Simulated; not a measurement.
# Photoemission of a AlN sheet with a substitutional Co in every 14 sites, part 5 of 5

Wanted: the XPS lines and the band structure of a AlN sheet with a substitutional Co in every 14 sites.

DFT, PBE, plane-wave PAW, default files, scalar-relativistic.

So far, gap on the k-mesh (eV): step 2 (the plain sheet) 2.91.

In doubt: the core-hole state may not be the lowest, which bears on core levels.

## (5) Core holes

XPS shifts tell sites apart. Each chosen atom gets a core hole in a self-consistent pass of its own.

The input, input.yaml:

```yaml
crystal:
  lattice:
    - [7.815, 2.7071954122, 0.0]
    - [-6.252, 5.4143908245, 0.0]
    - [0.0, 0.0, 14.6247117305]
  atoms:
    - { symbol: Co_h, position: [0.0483006502, 0.8105333674, 0.485420495], spin: 2.0 }
    - { symbol: "N", position: [0.0973371332, 0.6180579036, 0.4854643075], spin: 0.3 }
    - { symbol: Al, position: [0.9040350265, 0.3813752683, 0.4843945601] }
    - { symbol: Al, position: [0.3366450382, 0.668993593, 0.4843579894] }
    - { symbol: "N", position: [0.6667240688, 0.3331169871, 0.4839409103] }
    - { symbol: "N", position: [0.9525159492, 0.1921169118, 0.4837726111] }
    - { symbol: "N", position: [0.5257206398, 0.9063390148, 0.484051084] }
    - { symbol: N_h, position: [0.3816550619, 0.4772104095, 0.4836111842] }
    - { symbol: Al_h, position: [0.4774526158, 0.095377827, 0.4842792765] }
    - { symbol: "N", position: [0.2407788308, 0.0520204805, 0.4849506564], spin: 0.3 }
    - { symbol: N_h, position: [0.806800481, 0.7615025325, 0.4846604631], spin: 0.3 }
    - { symbol: Al, position: [0.7634639541, 0.9548172435, 0.4840597245] }
    - { symbol: Al_h, position: [0.6184339045, 0.522177773, 0.4840342364] }
    - { symbol: Al, position: [0.189864483, 0.2404240621, 0.4840666996] }
magnetization:
  spin_polarized: true
kpoints:
  mp_grid: { grid: [6, 6, 1] }
scf:
  occupations: { method: fermi_dirac, width: 0.03 }
  n_extra_bands: 12
hamiltonian:
  xc: pbe
  pseudopotentials: { kind: paw }
output:
  forces: true
  write_potential: true
  volumetric_format: []
  core_levels:
    shells: { Al_h: "2p", N_h: "1s", Co_h: "2p" }
    counted_from: conduction_bottom
efield:
  axis: 3
  dipole_correction: true
```

Started as:

```
$ dft run input.yaml --threads 8 --pin off --max-ram 12288MiB --backend cpu --events-out ev --progress --plain --runs-dir out
```

Numbers of over 12 decimals in the logs are rounded to 6 here.

The program printed:

```text
[...]
Crystal: 14 atoms, lattice volume = 866.351 Å³
Basis set: ecut = 420 eV, 16855 PW (Γ), exchange–correlation on 120×120×200 points (8 copies of the dense FFT grid, shifted against one another)
Bands: 47, of which v1, the nominal top of the filled ones, is band 35 counted from 1 (34 counted from 0)
Symmetry: 1 space group operations
k-points: 20 of 36 (time reversal used)
[...]
Starting moments: Σ|m| = 2.9 μB on 4 of 14 sites
[...]
SCF iter   1: F=—  HF=-11071.504427 eV  |F-HF|=—  |Δ(HF+E_count)|=         —  Δρ=5.83e-2 (↑4.40e-2 ↓5.83e-2)  dr2=8.97e1  dr2_m=5.59e0  M=4.000 μB ∫|m|=4.028 μB  β_m=0.30  ethr=3.10e-3  p=0.000 e·Å  D=8.95e-8 V/Å  ΔV_dip=-0.00 eV  dr2_dipole=3.17e-6  V_vac-E_F(+/−)=7.91/7.91 eV  ⟨swp⟩=8.2  Hψ=9343  notcnv=0
[...]
SCF iter  10: F=—  HF=-11047.088945 eV  |F-HF|=—  |Δ(HF+E_count)|=   3.53e-3  Δρ=8.68e-4 (↑4.70e-4 ↓8.68e-4)  dr2=1.47e-3  dr2_m=3.55e-3  M=4.000 μB ∫|m|=4.097 μB  β_m=1.20  ethr=1.25e-5  p=-0.002 e·Å  D=-4.97e-4 V/Å  ΔV_dip=0.01 eV  dr2_dipole=3.96e-10  V_vac-E_F(+/−)=4.14/4.14 eV  ⟨swp⟩=2.3  Hψ=2086  notcnv=0  defer=226
[...]
spin-set hold released at iteration 10 (site moments contracting): the magnetisation degrees of freedom join the quasi-Newton model from the next iteration; the mixer history was flushed
SCF iter  11: F=—  HF=-11047.088968 eV  |F-HF|=—  |Δ(HF+E_count)|=   2.34e-5  Δρ=4.28e-4 (↑8.10e-5 ↓4.28e-4)  dr2=8.67e-4  dr2_m=4.48e-4  M=4.000 μB ∫|m|=4.097 μB  β_m=1.20  ethr=2.09e-6  p=-0.002 e·Å  D=-4.95e-4 V/Å  ΔV_dip=0.01 eV  dr2_dipole=4.27e-10  V_vac-E_F(+/−)=4.16/4.15 eV  ⟨swp⟩=2.0  Hψ=3074  notcnv=0  defer=226  κ⁻¹=1.0e0(r=1)
[...]
SCF iter  20: F=-11047.092989 eV  HF=-11047.092989 eV  |F-HF|=5.54e-9  |Δ(HF+E_count)|=   9.97e-8  Δρ=1.02e-6 (↑3.06e-7 ↓1.02e-6)  dr2=1.29e-8  dr2_m=1.07e-9  M=4.000 μB ∫|m|=4.098 μB  ethr=3.74e-11  p=-0.002 e·Å  D=-4.93e-4 V/Å  ΔV_dip=0.01 eV  dr2_dipole=3.78e-14  V_vac-E_F(+/−)=4.15/4.15 eV  ⟨swp⟩=7.5  Hψ=12179  notcnv=0
SCF 1 converged in 20 iterations: F = -11047.092989 eV  dr2 = 1.29e-8
[...]
── core hole 1/5: 2p of Co_h 0 ──
── 2p of Co_h 0: 780.893 eV over the cell without the hole, in 14 iterations ──
── core hole 2/5: 1s of N_h 7 ──
── 1s of N_h 7: 395.789 eV over the cell without the hole, in 17 iterations ──
── core hole 3/5: 2p of Al_h 8 ──
── 2p of Al_h 8: 73.242 eV over the cell without the hole, in 18 iterations ──
── core hole 4/5: 1s of N_h 10 ──
── 1s of N_h 10: 395.124 eV over the cell without the hole, in 14 iterations ──
── core hole 5/5: 2p of Al_h 12 ──
── 2p of Al_h 12: 73.243 eV over the cell without the hole, in 18 iterations ──
SCF converged after 20 iterations
[...]
Magnetization: 4.0000 μB (37.0000 up, 33.0000 down)
Absolute magnetization: 4.0982 μB (∫|ρ↑−ρ↓|, with the PAW one-centre terms)
[...]
Per-site moments (μB) at R_I (Å): [(2.455263, 0.754299), (0.215332, 0.744617), (0.00637231, 0.741147), (0.00649602, 0.741247), (0.00882884, 0.741147), (0.0088259, 0.741118), (0.00882735, 0.741119), (0.029010, 0.743067), (0.00637311, 0.741119), (0.215363, 0.744597), (0.215340, 0.744544), (0.00637135, 0.741118), (0.0064945, 0.741241), (0.00649521, 0.741216)]
Free energy (F): -11047.092989 eV
[...]
Internal energy: -11047.092989 eV  (E = F + TS)
E sigma→0 (E₀):  -11047.092989 eV
Fermi energy:    -1.928830 eV
Dipole field:    D = -0.000493 V/Å  (p = -0.002361 e·Å, saw-weighted, corrected)
Work function:   Φ+ = 4.1523 eV   Φ− = 4.1451 eV
[...]
--- Forces (eV/Å), atoms counted from 1 ---
  atom   1  Co_h     0.00079081    -0.00115670    -0.01224394
  atom   2  N        0.00483139    -0.00746014    -0.00514433
  atom   3  Al       0.01248510    -0.01038499    -0.00273443
  atom   4  Al       0.01559513    -0.00006291     0.00184115
  atom   5  N        0.00114937     0.00645198     0.00371097
  atom   6  N        0.00335573    -0.00356980     0.00445038
  atom   7  N       -0.00606116    -0.00238427     0.00109123
  atom   8  N_h     -0.00001413    -0.00083547     0.00434673
  atom   9  Al_h     0.00262766     0.01786085     0.00102004
  atom  10  N        0.00193652     0.00977282    -0.00331446
  atom  11  N_h     -0.00565541    -0.00217265    -0.00162152
  atom  12  Al      -0.01828455    -0.00676928     0.00292719
  atom  13  Al_h    -0.00842920    -0.01118596     0.00275544
  atom  14  Al      -0.00432489     0.01189618     0.00291640
  max |Σ_I F_I| component: 2.38e-6 eV/Å
--- Band table (eV; the first three rows and the last of 40) ---
  k-point 0 ↑: bands = [... 31 lower, -3.9501, -3.8506, -3.2926, -3.2925, -2.5050, -2.5049, -0.1869, 1.7898, ... 8 higher]
  k-point 1 ↑: bands = [... 31 lower, -3.9471, -3.7558, -3.2492, -3.1727, -2.5810, -2.5063, -0.0299, 1.8493, ... 8 higher]
  k-point 2 ↑: bands = [... 31 lower, -3.9771, -3.5836, -3.1613, -3.0251, -2.6805, -2.5091, 0.3462, 1.4618, ... 8 higher]
  k-point 19 ↓: bands = [... 31 lower, -3.4285, -2.6785, -1.3257, -1.2604, -0.8597, -0.7375, 0.8252, 1.0836, ... 8 higher]
--- Core levels from the conduction bottom, as differences alone (as output.core_levels.counted_from types it; a hole's nearest image at 8.3 Å) ---
  atom         alike  shell      binding/eV   shift/eV difference/eV images/eV   SCF
  Co_h 0           1     2p               –     +0.000       780.893         –    14
  N_h 7            1     1s               –     +0.000       395.789         –    17
  Al_h 8           1     2p               –     +0.000        73.242         –    18
  N_h 10           1     1s               –     -0.665       395.124         –    14
  Al_h 12          1     2p               –     +0.001        73.243         –    18
  the dataset of Co_h with a 2p hole: scattering error 0.002 eV; free atom: scalar-relativistic, large and small components
  the two lines of Co_h's 2p: 2p1/2 +9.660 eV and 2p3/2 -4.830 eV off its levels, 1 : 2 in strength
  the dataset of N_h with a 1s hole: scattering error 0.002 eV (0.002 eV in the local channel); free atom: scalar-relativistic, large and small components
  the dataset of Al_h with a 2p hole: scattering error 0.001 eV (0.004 eV in the local channel); free atom: scalar-relativistic, large and small components
  the two lines of Al_h's 2p: 2p1/2 +0.276 eV and 2p3/2 -0.138 eV off its levels, 1 : 2 in strength
  Co_h 0 2p: stability_check_not_made
  N_h 7 1s: negative_dielectric_reading, stability_check_not_made
  Al_h 8 2p: stability_check_not_made
  N_h 10 1s: stability_check_not_made
  Al_h 12 2p: stability_check_not_made
```

Wall time 13 min (8 threads of Arm Neoverse N1, shared host); peak memory 3.3 GiB.

Levels are total-energy differences with one electron taken from the core. The electron stays in the lowest empty state, so these are excitation energies, not binding energies. The hole's nearest image is 8.3 Å away.

```
atom      region  shell  level (eV)  shift (eV)  potential at nucleus, shift (V)     j lines (eV)                                                 doubts
 Co1      centre     2p      780.89           -                            +0.00  790.55 / 776.06                               stability check not made
  N8         far     1s      395.79       +0.66                            -0.27                -  negative dielectric reading, stability check not made
 Al9  next shell     2p       73.24       -0.00                            -0.02    73.52 / 73.10                               stability check not made
 N11      centre     1s      395.12       +0.00                            +0.00                -                               stability check not made
Al13  next shell     2p       73.24       +0.00                            +0.00    73.52 / 73.10                               stability check not made
```

Levels of p, d and f shells are means over their two j lines, weighted by degeneracy; the splitting comes from the atom's own solve. Shifts count from the last listed atom of each element. With the electron kept in the cell, its attraction to the hole differs by site and enters these shifts. A higher potential at the nucleus binds core electrons more tightly, so that column is a rough initial-state shift.

The N 1s lines of the listed atoms alone (other atoms of the cell aren't counted), as Gaussians 0.8 eV wide, no depth weighting. Table of intensity by N 1s level; read off at these points:

N 1s level (eV), intensity (%) and a bar:
```
   393.70          0 
   393.80          0 
   393.90          0 
   394.00          0 
   394.10          1 
   394.20          2 #
   394.30          4 #
   394.40          8 ###
   394.50         15 #####
   394.60         25 #######
   394.70         38 ###########
   394.80         52 ################
   394.90         68 ####################
   395.00         81 ########################
   395.10         91 ###########################
   395.20         97 #############################
   395.30         99 ##############################
   395.40        100 ##############################
   395.46        100 ##############################
   395.50        100 ##############################
   395.60         99 ##############################
   395.70         97 #############################
   395.80         92 ############################
   395.90         82 #########################
   396.00         69 #####################
   396.10         54 ################
   396.20         39 ############
   396.30         26 ########
   396.40         16 #####
   396.50          9 ###
   396.60          5 #
   396.70          2 #
   396.80          1 
   396.90          0 
   397.00          0 
   397.10          0 
   397.20          0
```

The Al 2p lines of the listed atoms alone (other atoms of the cell aren't counted), as Gaussians 0.5 eV wide, no depth weighting. Table of intensity by Al 2p level; read off at these points:

```
Al 2p level (eV)  intensity (%)
           72.10        0.00129
           72.20         0.0107
           72.30         0.0712
           72.40          0.379
           72.50           1.61
           72.60           5.51
           72.70           15.1
           72.80           33.1
           72.90           58.6
           73.00           83.8
           73.10           98.5
           73.15          100.0
           73.20           97.9
           73.30           87.1
           73.40           74.1
           73.50           61.9
           73.60           48.7
           73.70           33.7
           73.80           19.5
           73.90           9.25
           74.00           3.54
           74.10           1.09
           74.20          0.268
           74.30         0.0530
           74.40        0.00840
```

The cell carries a net spin moment of 4.00 μB and an absolute one of 4.10 μB.

## (6) Another try

In this try the input is made faulty on purpose, to show what that does.

This step: DFT, PBE, plane-wave PAW, default files, scalar-relativistic; changed: magnetization = {"spin_polarized": true, "spin_orbit": true}, hamiltonian.pseudopotentials = {"kind": "nc"}, scf.max_iter = 60.

The input, input.yaml:

```yaml
crystal:
  lattice:
    - [7.815, 2.7071954122, 0.0]
    - [-6.252, 5.4143908245, 0.0]
    - [0.0, 0.0, 14.6247117305]
  atoms:
    - { symbol: Co, position: [0.0483006502, 0.8105333674, 0.485420495], spin: 2.0 }
    - { symbol: "N", position: [0.0973371332, 0.6180579036, 0.4854643075], spin: 0.3 }
    - { symbol: Al, position: [0.9040350265, 0.3813752683, 0.4843945601] }
    - { symbol: Al, position: [0.3366450382, 0.668993593, 0.4843579894] }
    - { symbol: "N", position: [0.6667240688, 0.3331169871, 0.4839409103] }
    - { symbol: "N", position: [0.9525159492, 0.1921169118, 0.4837726111] }
    - { symbol: "N", position: [0.5257206398, 0.9063390148, 0.484051084] }
    - { symbol: "N", position: [0.3816550619, 0.4772104095, 0.4836111842] }
    - { symbol: Al, position: [0.4774526158, 0.095377827, 0.4842792765] }
    - { symbol: "N", position: [0.2407788308, 0.0520204805, 0.4849506564], spin: 0.3 }
    - { symbol: "N", position: [0.806800481, 0.7615025325, 0.4846604631], spin: 0.3 }
    - { symbol: Al, position: [0.7634639541, 0.9548172435, 0.4840597245] }
    - { symbol: Al, position: [0.6184339045, 0.522177773, 0.4840342364] }
    - { symbol: Al, position: [0.189864483, 0.2404240621, 0.4840666996] }
magnetization:
  spin_polarized: true
  spin_orbit: true
kpoints:
  mp_grid: { grid: [6, 6, 1] }
scf:
  occupations: { method: fermi_dirac, width: 0.03 }
  n_extra_bands: 13
  max_iter: 60
hamiltonian:
  xc: pbe
  pseudopotentials: { kind: nc }
output:
  forces: true
  write_potential: true
  volumetric_format: []
  dos:
    projected: true
    de: 0.05
    e_range: [-30, 12]
    method: { smearing: { sigma: 0.15, scheme: gaussian } }
efield:
  axis: 3
  dipole_correction: true
```

The program printed:

```text
Error: 2 input errors — fix all and re-run
  1. inconsistent input (magnetization.spin_orbit, magnetization.noncollinear): true requires noncollinear: true — spin–orbit coupling acts on 2-spinor wavefunctions; set both flags
  2. inconsistent input (magnetization.spin_orbit, hamiltonian.pseudopotentials.kind): true requires a fully-relativistic hamiltonian.pseudopotentials.kind (nc_fr or paw_fr), or kind: all_electron without datasets and paw, which then solves Dirac's equation on LAPW. paw_fr resolves this project's PAW files (source: dft) by j as it reads them
```

The job ended after 0.03 s (8 threads; peak memory 0.031 GiB).

The program refused the input before any cycle.

The program's message: “Error: 2 input errors — fix all and re-run”

The change that led to it: magnetization and hamiltonian.pseudopotentials = {"kind": "nc"}.

## (7) Results

| Quantity | Value |
| --- | --- |
| ionisation potential | 4.73 eV |
| electron affinity (Kohn–Sham) | 3.59 eV |
| Co 3d centre of the filled part above −10 eV, from the plotted curve, centre | -2.60 eV |
| N core shifts among the listed atoms, from the last listed one | +0.00 to +0.66 eV |

In words: The valence top of a AlN sheet with a substitutional Co in every 14 sites lies 4.73 eV below the vacuum and the lowest empty level 3.59 eV. Core shifts: N +0.00 to +0.66 eV. Among the sites run, the most bound N 1s level is that of N8 (far), bonded to 3 Al; the least bound, 0.66 eV shallower, that of N11 (centre), bonded to 2 Al and 1 Co. These are excitation energies with the electron kept in the cell, so its attraction to the hole, which differs by site, enters the order. At 21.2 eV the valence spectrum has its highest listed peaks within 10.8 eV at 2.2 eV (N 2p) and 4.9 eV (N 2p). At 1486.7 eV the valence spectrum has its highest listed peaks within 13 eV at 0.2 eV (Co 3d), 1.6 eV (Co 3d), 3.6 eV (Co 3d) and 4.9 eV (mixed, Co 3d leading), and the deeper N 2s line at 13.3 eV is higher still. The shell named is the one with most of the intensity, cross sections included, not always the one with most states there. In the main run, from 1486.7 eV towards hard X-rays the N 2s share grows by 14 points, as its cross section falls more slowly with photon energy than those of the shells it gains on. The state is magnetic, reached from one typed start; no other magnetic start was tried. The affinity uses the Kohn–Sham gap, which is too small, so the true affinity is lower and the true ionisation potential usually higher.

[Logs are printed without paths, hosts, clocks, repeated set-up lines and the standing remarks that a program may print on its own settings, such as how far it seeks lower states.]

[Hosts, paths, dates, database ids (printed as entryN), source tags and the programs' standing remarks are cut or masked in the printed files.]

[Maps of the electrostatic potential energy from the program leave out the sawtooth potential of an applied field or a dipole correction, so their vacuum need not be flat; work functions include it.]
